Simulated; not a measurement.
# GeF2 (model cell, started as rutile), mode at q = (0, -0.5, -0.5) of 216.3i cm⁻¹, pattern of space group no. 14: energy from the parent against largest atomic shift, fitted and tested on a withheld row

System: GeF2 (model cell, started as rutile), mode at q = (0, -0.5, -0.5) of 216.3i cm⁻¹, pattern of space group no. 14, 4 Ge and 8 F in the cell. Cell as run: a = 5.239, b = 6.328, c = 6.328 Å, angles 68.2, 90.0, 90.0°, 12 atoms. From the study “GeF2 (model cell, started as rutile): following an unstable mode”.

Method: DFT PBE, scalar-relativistic, plane waves, PAW. Settings shared by all rows: cutoff 420 eV. Each path keeps the symmetry of its pattern, so a lower phase may lie along a pattern not tried. The volume moved by more than a tenth on the k mesh of the start, so the energy gain is rough. The starting cell was built on a prototype and not taken from a measurement, so the phase need not exist.

Results; the value marked ? is withheld:

```csv
largest atomic shift (Å),energy from the parent (meV/atom)
0,0.0
0.04,-2.1
0.08,-8.1
0.14,?
0.22,-44.3
0.32,-48.4
0.45,76.6
```

Q: What energy from the parent should the row at largest atomic shift = 0.14 Å hold? Fit a suitable law to the other rows.

**Law.** Measured from the parent, where it is zero, the energy is expanded in even powers of the amplitude, as for a mode whose two signs are alike. In symbols, E = c2 u² + c4 u⁴ + c6 u⁶, with energy from the parent in meV/atom.

**Fit.** Least squares on 5 rows gives c2 = -1303.79, c4 = 7923.88 and c6 = 1889.21.

```csv
largest atomic shift (Å),computed,fit,computed − fit
0.04,-2.1,-2.07,-0.03
0.08,-8.1,-8.02,-0.08
0.22,-44.3,-44.33,0.03
0.32,-48.4,-48.39,-0.01
0.45,76.6,76.60,0.00
```

The quadratic term is negative, so the parent is unstable along this mode; the fit's minimum lies at u = 0.283 Å, 52.6 meV/atom down.

**Prediction.** At largest atomic shift = 0.14 Å the law predicts -22.50 meV/atom. The computed value is -22.6 meV/atom, 0.10 below the prediction (0.5 % of it). The row lies between fitted rows, so this is an interpolation. The miss is 2.5 times the rms residual of the fit, 0.04.

Wall times in the study that this comes from, which may hold more runs than are used here (PBE, GeF2, cutoff 420 eV), all on 8 threads of Arm Neoverse V2, shared host:

| run | atoms | k-mesh | q-mesh | runs | wall time |
| --- | --- | --- | --- | --- | --- |
| SCF | 6 | 4×4×6 | – | 2 | 0.63 to 1.1 s each |
| cell relaxation | 6 | 4×4×6 | – | 1 | 7.4 s |
| cell relaxation | 6 | 4×4×8 | – | 2 | 1.7 to 16 s each |
| DFPT phonons and Raman tensors | 6 | 4×4×8 | – | 1 | 3.6 min |
| DFPT phonons | 6 | 4×4×8 | 2×2×4 | 1 | 1.9 min |
| SCF | 12 | 4×4×4 | – | 8 | 1.9 to 5 s each |

[Logs are printed without paths, hosts, clocks, repeated set-up lines and the standing remarks that a program may print on its own settings, such as how far it seeks lower states.]

[Hosts, paths, dates, database ids (printed as entryN), source tags and the programs' standing remarks are cut or masked in the printed files.]
